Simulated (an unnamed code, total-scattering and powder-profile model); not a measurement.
# A powder scan of Sc6S

Simulated profile: kinematic lines, pseudo-Voigt shape with a Gaussian part from the instrument and a Lorentzian part 0.9λ/(D cos θ) + 4ε tan θ from the sample; no absorption or asymmetry.

Set-up: X-rays of λ = 0.3542 Å; 2° to 14° in steps of 0.005°; instrument width H² = U tan²θ + V tan θ + W with U = 0.0017, V = -0.000105, W = 6.22e-05 deg²; strongest peak 10000 counts, Poisson noise, background 5 % of it at low angle. The phase is pure Sc6S. The structure is made up (other elements in a known structure type) and was relaxed with DFT (PBE) in that symmetry; it need not be stable. Peaks picked from the smoothed scan:

```
2θ (°)  height  FWHM (°)
 3.712     1.4     0.014
 3.966     2.6     0.014
 5.433     5.5     0.013
 6.871    13.6     0.013
 7.428    19.4     0.013
 7.812   100.0     0.013
 7.936     3.4     0.014
 8.423     3.4     0.014
 8.763     1.3     0.014
10.125    23.2     0.013
10.504     1.1     0.014
11.145     3.3     0.015
11.915    22.3     0.013
13.110    19.7     0.013
13.767     1.3     0.015
```

Picked widths are read at half the prominence, so those of peaks with close neighbours or at the end of the range are artefacts.

**Task.** Index the well-separated peaks and refine the cell.

On hexagonal axes (1/d² = 4(h² + hk + k²)/(3a²) + l²/c²) the peaks free of neighbours at other d are 3.966° = 100, 5.433° = 101, 6.871° = 110, 7.428° = 002, 7.812° = 2 -1 1, 7.936° = 200, 8.423° = 102, 10.125° = 112, 11.915° = 300, 13.110° = 113. Least squares on the picked positions gives a = 5.9107 Å, c = 5.4678 Å, r.m.s. 0.0001° in 2θ. The other picked peaks are weak, overlap or lie at the end of the range, and are left out of the fit.

The simulation used a = 5.9107 Å, c = 5.4679 Å in P-31m, with an ideal sample; 20 lines above 0.2 % of the strongest lie in the range and 15 maxima were picked. The fitted edges miss the true ones by up to 0.0000 Å.

In the true structure no condition holds for general hkl: the lattice is primitive. The space group sets no further condition on zones or rows. Absences alone leave P3, P-3, P312, P321, P3m1, P31m, P-31m, P-3m1, P6, P-6, P6/m, P622, P6mm, P-6m2, P-62m and P6/mmm; intensities must choose among them.

Measured cost: 14 s on 4 threads of AMD EPYC 7B13 (Zen 3), shared host (unnamed code, cell relaxation, PBE, Sc6S, 7 atoms, k-mesh 5×5×5, cutoff 420 eV).

[Logs are printed without paths, hosts, clocks, repeated set-up lines and the standing remarks that a program may print on its own settings, such as how far it seeks lower states.]

[A formula made up here can match a known compound.]
